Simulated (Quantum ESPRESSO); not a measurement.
# 2H-MoSe2, 1 layer: a series in biaxial strain, part 4 of 6

Aim: how the results for 2H-MoSe2, 1 layer change with biaxial strain.

Quantum ESPRESSO 7.5; plane-wave DFT, PBE, GBRV ultrasoft pseudopotentials.

So far. Step 3 (Relaxing the ions, -4 %): The relaxation lowers the energy by 14 meV an atom. Step 6 (Bands along a path, -4 %): Along this path the valence top lies at K and the conduction bottom between K and Γ.

## (7) Relaxing the ions, -3 %

File m1.relax.in:

```
&control
  prefix = 'm1.relax'
  outdir = './out'
  pseudo_dir = './pseudo'
  nstep = 40
  forc_conv_thr = 0.0003
  calculation = 'relax'
  tstress = .true.
/
&system
  ibrav = 0
  nat = 3
  ntyp = 2
  ecutwfc = 50
  ecutrho = 250
  occupations = 'smearing'
  smearing = 'fd'
  degauss = 0.002
/
&electrons
  conv_thr = 1e-09
  mixing_beta = 0.4
  electron_maxstep = 120
  mixing_mode = 'plain'
/
&ions
/
ATOMIC_SPECIES
  Se  78.9710  se_pbe_v1.uspp.F.UPF
  Mo  95.9500  mo_pbe_v1.uspp.F.UPF
CELL_PARAMETERS angstrom
  3.21878503633000 0.00000000000000 0.00000000000000
  -1.60939251768000 2.78754961045000 0.00000000000000
  0.00000000000000 0.00000000000000 18.53106367400000
ATOMIC_POSITIONS crystal
  Se  0.333333333300 0.666666666700 0.409929384600
  Mo  0.000000000000 0.000000000000 0.500000000000
  Se  0.333333333300 0.666666666700 0.590070615400
K_POINTS automatic
  12 12 1 0 0 0
```

Launch:

```
OMP_NUM_THREADS=1 mpirun -n 4 pw.x -nk 4 -in m1.relax.in > m1.relax.out
```

The program printed:

```text
[banner, memory and clock lines left out]
Program PWSCF v.7.5 starts
[...]
Message from routine setup:
[...]
number of electrons       =        26.00
     number of Kohn-Sham states=           17
     kinetic-energy cutoff     =      50.0000  Ry
     charge density cutoff     =     250.0000  Ry
[...]
number of k points=    19  Fermi-Dirac smearing, width (Ry)=  0.0020
[...]
Dense  grid:    75045 G-vectors     FFT dimensions: (  32,  32, 180)
[...]
negative rho (up, down):  2.244E-03 0.000E+00
     Starting wfcs are   21 randomized atomic wfcs
[...]
negative rho (up, down):  2.315E-03 0.000E+00
[...]
estimated scf accuracy    <       0.27598858 Ry
[...]
negative rho (up, down):  2.227E-03 0.000E+00
[...]
estimated scf accuracy    <       0.68537447 Ry
[...]
negative rho (up, down):  2.227E-03 0.000E+00
[...]
estimated scf accuracy    <       0.00641439 Ry
[...]
negative rho (up, down):  2.252E-03 0.000E+00
[...]
estimated scf accuracy    <       0.00221531 Ry
[...]
negative rho (up, down):  2.256E-03 0.000E+00
[...]
estimated scf accuracy    <       0.00143440 Ry
[...]
negative rho (up, down):  2.262E-03 0.000E+00
[...]
estimated scf accuracy    <       0.00000655 Ry
[...]
negative rho (up, down):  2.265E-03 0.000E+00
[...]
estimated scf accuracy    <       0.00000785 Ry
[...]
negative rho (up, down):  2.267E-03 0.000E+00
[...]
estimated scf accuracy    <       0.00000020 Ry
[...]
negative rho (up, down):  2.268E-03 0.000E+00
[...]
estimated scf accuracy    <       0.00000019 Ry
[...]
negative rho (up, down):  2.268E-03 0.000E+00
[...]
estimated scf accuracy    <          6.6E-09 Ry
[...]
negative rho (up, down):  2.269E-03 0.000E+00
[...]
estimated scf accuracy    <          2.4E-09 Ry
[...]
negative rho (up, down):  2.269E-03 0.000E+00
[...]
the Fermi energy is     1.3229 ev
!    total energy              =    -226.68820450 Ry
     estimated scf accuracy    <          9.4E-10 Ry
     smearing contrib. (-TS)   =      -0.00000000 Ry
     internal energy E=F+TS    =    -226.68820450 Ry
[...]
one-electron contribution =    -943.92073364 Ry
     hartree contribution      =     473.84239597 Ry
     xc contribution           =     -78.94642462 Ry
     ewald contribution        =     322.33655779 Ry
     convergence has been achieved in  12 iterations
     negative rho (up, down):  2.269E-03 0.000E+00
[...]
Total force =     0.034002     Total SCF correction =     0.000083
[...]
negative rho (up, down):  2.269E-03 0.000E+00
[...]
negative rho (up, down):  2.256E-03 0.000E+00
[...]
negative rho (up, down):  2.258E-03 0.000E+00
[...]
estimated scf accuracy    <       0.00007404 Ry
[...]
negative rho (up, down):  2.262E-03 0.000E+00
[...]
estimated scf accuracy    <       0.00019283 Ry
[...]
negative rho (up, down):  2.264E-03 0.000E+00
[...]
estimated scf accuracy    <       0.00000452 Ry
[...]
negative rho (up, down):  2.265E-03 0.000E+00
[...]
estimated scf accuracy    <       0.00000055 Ry
[...]
negative rho (up, down):  2.265E-03 0.000E+00
[...]
estimated scf accuracy    <       0.00000004 Ry
[...]
negative rho (up, down):  2.265E-03 0.000E+00
[...]
estimated scf accuracy    <          2.3E-09 Ry
[...]
negative rho (up, down):  2.265E-03 0.000E+00
[...]
the Fermi energy is     1.2923 ev
!    total energy              =    -226.68914878 Ry
     estimated scf accuracy    <          6.6E-11 Ry
     smearing contrib. (-TS)   =      -0.00000000 Ry
     internal energy E=F+TS    =    -226.68914878 Ry
[...]
one-electron contribution =    -940.71322252 Ry
     hartree contribution      =     472.24866636 Ry
     xc contribution           =     -78.92586127 Ry
     ewald contribution        =     320.70126864 Ry
     convergence has been achieved in   7 iterations
     negative rho (up, down):  2.265E-03 0.000E+00
[...]
Total force =     0.021615     Total SCF correction =     0.000011
[...]
negative rho (up, down):  2.265E-03 0.000E+00
[...]
negative rho (up, down):  2.251E-03 0.000E+00
[...]
negative rho (up, down):  2.254E-03 0.000E+00
[...]
estimated scf accuracy    <       0.00009634 Ry
[...]
negative rho (up, down):  2.257E-03 0.000E+00
[...]
estimated scf accuracy    <       0.00027839 Ry
[...]
negative rho (up, down):  2.260E-03 0.000E+00
[...]
estimated scf accuracy    <       0.00000512 Ry
[...]
negative rho (up, down):  2.261E-03 0.000E+00
[...]
estimated scf accuracy    <       0.00000074 Ry
[...]
negative rho (up, down):  2.262E-03 0.000E+00
[...]
estimated scf accuracy    <       0.00000005 Ry
[...]
negative rho (up, down):  2.262E-03 0.000E+00
[...]
estimated scf accuracy    <          2.3E-09 Ry
[...]
negative rho (up, down):  2.262E-03 0.000E+00
[...]
estimated scf accuracy    <          1.2E-10 Ry
[...]
negative rho (up, down):  2.262E-03 0.000E+00
[...]
estimated scf accuracy    <          1.0E-10 Ry
[...]
negative rho (up, down):  2.262E-03 0.000E+00
[...]
the Fermi energy is     1.2578 ev
!    total energy              =    -226.68971014 Ry
     estimated scf accuracy    <          1.2E-12 Ry
     smearing contrib. (-TS)   =      -0.00000000 Ry
     internal energy E=F+TS    =    -226.68971014 Ry
[...]
one-electron contribution =    -937.18557231 Ry
     hartree contribution      =     470.49515733 Ry
     xc contribution           =     -78.90358050 Ry
     ewald contribution        =     318.90428534 Ry
     convergence has been achieved in   9 iterations
     negative rho (up, down):  2.262E-03 0.000E+00
[...]
Total force =     0.008480     Total SCF correction =     0.000003
[...]
negative rho (up, down):  2.262E-03 0.000E+00
[...]
negative rho (up, down):  2.252E-03 0.000E+00
[...]
negative rho (up, down):  2.255E-03 0.000E+00
[...]
estimated scf accuracy    <       0.00003574 Ry
[...]
negative rho (up, down):  2.257E-03 0.000E+00
[...]
estimated scf accuracy    <       0.00008452 Ry
[...]
negative rho (up, down):  2.258E-03 0.000E+00
[...]
estimated scf accuracy    <       0.00000368 Ry
[...]
negative rho (up, down):  2.259E-03 0.000E+00
[...]
estimated scf accuracy    <       0.00000031 Ry
[...]
negative rho (up, down):  2.259E-03 0.000E+00
[...]
estimated scf accuracy    <       0.00000004 Ry
[...]
negative rho (up, down):  2.260E-03 0.000E+00
[...]
estimated scf accuracy    <       0.00000002 Ry
[...]
negative rho (up, down):  2.260E-03 0.000E+00
[...]
estimated scf accuracy    <          2.8E-10 Ry
[...]
negative rho (up, down):  2.260E-03 0.000E+00
[...]
the Fermi energy is     1.2352 ev
!    total energy              =    -226.68981528 Ry
     estimated scf accuracy    <          2.2E-11 Ry
     smearing contrib. (-TS)   =      -0.00000000 Ry
     internal energy E=F+TS    =    -226.68981528 Ry
[...]
one-electron contribution =    -934.90868463 Ry
     hartree contribution      =     469.36304886 Ry
     xc contribution           =     -78.88937935 Ry
     ewald contribution        =     317.74519984 Ry
     convergence has been achieved in   8 iterations
     negative rho (up, down):  2.260E-03 0.000E+00
[...]
Total force =     0.000260     Total SCF correction =     0.000012
[...]
negative rho (up, down):  2.260E-03 0.000E+00
[...]
negative rho (up, down):  2.259E-03 0.000E+00
[...]
negative rho (up, down):  2.259E-03 0.000E+00
[...]
estimated scf accuracy    <       0.00000003 Ry
[...]
negative rho (up, down):  2.259E-03 0.000E+00
[...]
estimated scf accuracy    <       0.00000010 Ry
[...]
negative rho (up, down):  2.260E-03 0.000E+00
[...]
estimated scf accuracy    <          2.2E-09 Ry
[...]
negative rho (up, down):  2.260E-03 0.000E+00
[...]
estimated scf accuracy    <          2.6E-10 Ry
[...]
negative rho (up, down):  2.260E-03 0.000E+00
[...]
estimated scf accuracy    <          1.8E-11 Ry
[...]
negative rho (up, down):  2.260E-03 0.000E+00
[...]
the Fermi energy is     1.2345 ev
!    total energy              =    -226.68981538 Ry
     estimated scf accuracy    <          6.6E-13 Ry
     smearing contrib. (-TS)   =      -0.00000000 Ry
     internal energy E=F+TS    =    -226.68981538 Ry
[...]
one-electron contribution =    -934.83667321 Ry
     hartree contribution      =     469.32728241 Ry
     xc contribution           =     -78.88893312 Ry
     ewald contribution        =     317.70850854 Ry
     convergence has been achieved in   6 iterations
     negative rho (up, down):  2.260E-03 0.000E+00
[...]
Total force =     0.000004     Total SCF correction =     0.000001
[...]
negative rho (up, down):  2.260E-03 0.000E+00
[...]
```

Wall time 80 s (4 MPI ranks of Arm Neoverse V1, shared host); peak memory 0.58 GiB; 5.3 min of CPU time.

Step by step:

| step | energy less that of the first step (eV) | largest force (eV/Å) |
| --- | --- | --- |
| 1 | 0.0000 | 0.6182 |
| 2 | -0.0128 | 0.3930 |
| 3 | -0.0205 | 0.1542 |
| 4 | -0.0219 | 0.0047 |
| 5 | -0.0219 | 0.0001 |

The atoms that moved most (Å):

| atom | dx | dy | dz | length |
| --- | --- | --- | --- | --- |
| Se1 | 0.000 | 0.000 | -0.036 | 0.036 |
| Se3 | 0.000 | 0.000 | 0.036 | 0.036 |

The relaxed structure:

```xyz
3
Lattice="3.2188 0.0000 0.0000 -1.6094 2.7875 0.0000 0.0000 0.0000 18.5311" Properties=species:S:1:pos:R:3
Se    0.0000    1.8584    7.5604
Mo    0.0000    0.0000    9.2655
Se    0.0000    1.8584   10.9707
```

The relaxation lowers the energy by 7 meV an atom.

Numbers from this step:

| Item | Value |
| --- | --- |
| free energy | -3084.2721 eV |
| Fermi energy | 1.234 eV |

## (8) Ground state, -3 %

File m1.scf.in:

```
&control
  prefix = 'm1.scf'
  outdir = './out'
  pseudo_dir = './pseudo'
  calculation = 'scf'
  tprnfor = .true.
/
&system
  ibrav = 0
  nat = 3
  ntyp = 2
  ecutwfc = 40
  ecutrho = 200
  occupations = 'smearing'
  smearing = 'fd'
  degauss = 0.002
  nbnd = 17
/
&electrons
  conv_thr = 1e-09
  mixing_beta = 0.4
  electron_maxstep = 120
  mixing_mode = 'plain'
/
ATOMIC_SPECIES
  Se  78.9710  se_pbe_v1.uspp.F.UPF
  Mo  95.9500  mo_pbe_v1.uspp.F.UPF
CELL_PARAMETERS angstrom
  3.21878503633000 0.00000000000000 0.00000000000000
  -1.60939251768000 2.78754961045000 0.00000000000000
  0.00000000000000 0.00000000000000 18.53106367400000
ATOMIC_POSITIONS crystal
  Se  0.333333333300 0.666666666700 0.407984542800
  Mo  0.000000000000 0.000000000000 0.500000000000
  Se  0.333333333300 0.666666666700 0.592015457200
K_POINTS automatic
  12 12 1 0 0 0
```

Launch:

```
OMP_NUM_THREADS=1 mpirun -n 4 pw.x -nk 4 -in m1.scf.in > m1.scf.out
```

The program printed:

```text
[banner, memory and clock lines left out]
Program PWSCF v.7.5 starts
[...]
Message from routine setup:
[...]
number of electrons       =        26.00
     number of Kohn-Sham states=           17
     kinetic-energy cutoff     =      40.0000  Ry
     charge density cutoff     =     200.0000  Ry
[...]
number of k points=    19  Fermi-Dirac smearing, width (Ry)=  0.0020
[...]
Dense  grid:    53671 G-vectors     FFT dimensions: (  27,  27, 160)
[...]
negative rho (up, down):  2.258E-03 0.000E+00
     Starting wfcs are   21 randomized atomic wfcs
[...]
negative rho (up, down):  2.325E-03 0.000E+00
[...]
estimated scf accuracy    <       0.26849722 Ry
[...]
negative rho (up, down):  2.259E-03 0.000E+00
[...]
estimated scf accuracy    <       0.79371645 Ry
[...]
negative rho (up, down):  2.271E-03 0.000E+00
[...]
estimated scf accuracy    <       0.00880185 Ry
[...]
negative rho (up, down):  2.291E-03 0.000E+00
[...]
estimated scf accuracy    <       0.00636819 Ry
[...]
negative rho (up, down):  2.304E-03 0.000E+00
[...]
estimated scf accuracy    <       0.00025880 Ry
[...]
negative rho (up, down):  2.310E-03 0.000E+00
[...]
estimated scf accuracy    <       0.00001136 Ry
[...]
negative rho (up, down):  2.314E-03 0.000E+00
[...]
estimated scf accuracy    <       0.00000225 Ry
[...]
negative rho (up, down):  2.316E-03 0.000E+00
[...]
estimated scf accuracy    <       0.00000014 Ry
[...]
negative rho (up, down):  2.317E-03 0.000E+00
[...]
estimated scf accuracy    <       0.00000007 Ry
[...]
negative rho (up, down):  2.317E-03 0.000E+00
[...]
estimated scf accuracy    <          3.5E-09 Ry
[...]
negative rho (up, down):  2.318E-03 0.000E+00
[...]
the Fermi energy is     1.2354 ev
!    total energy              =    -226.68874562 Ry
     estimated scf accuracy    <          3.6E-10 Ry
     smearing contrib. (-TS)   =      -0.00000000 Ry
     internal energy E=F+TS    =    -226.68874562 Ry
[...]
one-electron contribution =    -934.83593197 Ry
     hartree contribution      =     469.32840684 Ry
     xc contribution           =     -78.88972892 Ry
     ewald contribution        =     317.70850844 Ry
     convergence has been achieved in  11 iterations
     negative rho (up, down):  2.318E-03 0.000E+00
[...]
Total force =     0.000007     Total SCF correction =     0.000023
[...]
```

Elapsed: 12 s, on 4 MPI ranks; peak memory 0.44 GiB.

Read from the output:

- free energy: -3084.2575 eV
- Fermi energy: 1.235 eV
- valence top, on the run's zero: 0.4406 eV
- conduction bottom, on the run's zero: 1.899 eV
- gap by band count: 1.458 eV

(Part 4 of 6 ends here.)

[Logs are printed without paths, hosts, clocks, repeated set-up lines and the standing remarks that a program may print on its own settings, such as how far it seeks lower states.]

[Hosts, paths, dates, database ids (printed as entryN), source tags and the programs' standing remarks are cut or masked in the printed files.]

[Maps of the electrostatic potential energy from the unnamed code leave out the sawtooth potential of an applied field or a dipole correction, so their vacuum need not be flat; planar profiles and work functions include it.]
